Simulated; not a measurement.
```cif
data_w
_symmetry_space_group_name_H-M 'P 1'
_symmetry_Int_Tables_number 1
_cell_length_a 2.7054
_cell_length_b 2.7054
_cell_length_c 32.7520
_cell_angle_alpha 90.000
_cell_angle_beta 90.000
_cell_angle_gamma 69.335
_cell_volume 224.29
loop_
_atom_site_label
_atom_site_type_symbol
_atom_site_fract_x
_atom_site_fract_y
_atom_site_fract_z
_atom_site_occupancy
W1 W 0.00000 0.00000 0.19860 1
W2 W 0.50000 0.50000 0.26679 1
W3 W 0.00000 0.00000 0.33498 1
_calc_subject 'W(110) slab, 3 layers: phonons and vibrational spectra'
_calc_method 'DFT PBE, scalar-relativistic, plane waves, PAW; PAW set soft_1'
_calc_program 'unnamed code'
_calc_settings_of_one_run 'cutoff 420 eV, 16×16×1 k-mesh, 4×4×1 q-mesh, Methfessel-Paxton occupations, smearing width 0.2 eV, PAW set soft 1'
_calc_cost '4 runs, 14 min in all on 8 threads of AMD EPYC 7B13 (Zen 3), shared host (the runs of this entry)'
_calc_notes 'Values taken over the cell’s volume include its vacuum. The program’s warnings: eigensolver not converged, symmetry narrowed by fft grid and vibrations at or below zero. With no gap, or one that is small against the smearing, the frequencies hang on the k mesh and the smearing, most of all near Kohn anomalies. In a sheet or slab the interpolated bending branch near Γ is rough, since the rotational sum rule isn’t imposed. Spin-orbit coupling is left out, which can matter for the heavy elements here. A phonon run warned that its eigensolver left some bands unconverged in a pass. The starting cell was built on a prototype and not taken from a measurement. These are harmonic frequencies at zero temperature: anharmonic shifts, linewidths and thermal expansion are left out.'
_calc_space_group_after_relaxation_within_0p01_a 'Cmmm'
_calc_area_per_atom '2.28 Å²'
_calc_electronic_character 'no gap on this mesh'
_calc_highest_optical_mode_at_the_zone_centre_no_lo_to_term '188 cm⁻¹'
_calc_lowest_optical_zone_centre_mode '57.0 cm⁻¹'
_calc_lowest_mode_on_the_q_mesh_acoustic_modes_at_gamma_apart '57.0 cm⁻¹'
_calc_highest_frequency_on_the_path_or_at_a_solved_wavevector '226 cm⁻¹'
_calc_imaginary_modes_on_the_4x4x1_q_mesh 'none'
```

[Logs are printed without paths, hosts, clocks, repeated set-up lines and the standing remarks that a program may print on its own settings, such as how far it seeks lower states.]

[Hosts, paths, dates, database ids (printed as entryN), source tags and the programs' standing remarks are cut or masked in the printed files.]
